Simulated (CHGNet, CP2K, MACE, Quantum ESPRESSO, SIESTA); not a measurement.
# Counterpoise by hand: graphene on Ag(111) (40 atoms), CP2K double zeta, PBE+D3(BJ)

The cell holds 40 atoms (24 Ag and 16 C). Recipe: 1 layer(s) of graphene at its own lattice constant on a slab of Ag(111) strained in the plane by up to 2.9 % to a common cell of 42 Å^2; gaps of 3.25 Å as starting values, 15 Å of vacuum, lowest layers held; not relaxed, displaced by a Gaussian of 0.01 Å. Lattice constants are starting values near those of PBE.

Calculated with CP2K 2026.2: PBE+D3(BJ); DZVP-MOLOPT-SR, GTH-PBE potentials, 600 Ry; k-points 2×1×1. All runs use one cell and frozen positions; the face is 42.17 Å².

```
                                              run  free energy (eV)
                                       whole cell        -26673.422
                                 lower part alone        -24191.614
                                 upper part alone         -2480.463
lower part, with the upper part's basis functions        -24191.638
upper part, with the lower part's basis functions         -2480.597
```

**Question.** Find the interaction energy per area with and without counterpoise, and the basis set superposition error of each part.

Worked:

Uncorrected: -26673.422 − (-24191.614) − (-2480.463) = -1.345 eV, or -31.9 meV/Å².

The added functions change the lower part by -24191.638 − (-24191.614) = -0.024 eV and the upper part by -2480.597 − (-2480.463) = -0.134 eV, both downwards, as a larger basis should.

Counterpoise: -26673.422 − (-24191.638) − (-2480.597) = -1.187 eV, or -28.2 meV/Å².

A plane-wave run of the same three cells (Quantum ESPRESSO, PBE+D3(BJ); plane waves, SSSP efficiency, 55/440 Ry; k-points 2×1×1), whose basis doesn't follow the atoms, gives -1.221 eV, or -29.0 meV/Å². The uncorrected value lies 2.9 meV/Å² from it and the corrected one 0.8, on the other side.

Limits: the two programs also differ in potentials, and the geometry isn't a DFT minimum.

Wall times in the study that this comes from, which may hold more runs than are used here (PBE+D3(BJ), k-mesh 2×1×1), on shared hosts:

| program | run | formula | atoms | basis | hardware | runs | wall time |
| --- | --- | --- | --- | --- | --- | --- | --- |
| Quantum ESPRESSO's pw.x | SCF | Ag3C2 | 40 | – | 4 MPI ranks of Arm Neoverse V2 | 1 | 14 min |
| Quantum ESPRESSO's pw.x | SCF | Ag | 24 | – | 4 MPI ranks of Arm Neoverse V2 | 1 | 7.4 min |
| Quantum ESPRESSO's pw.x | SCF | C | 16 | – | 4 MPI ranks of Arm Neoverse V2 | 1 | 87 s |

[Logs are printed without paths, hosts, clocks, repeated set-up lines and the standing remarks that a program may print on its own settings, such as how far it seeks lower states.]

[Hosts, paths, dates, database ids (printed as entryN), source tags and the programs' standing remarks are cut or masked in the printed files.]

[This study's Quantum ESPRESSO runs used version 7.5.]
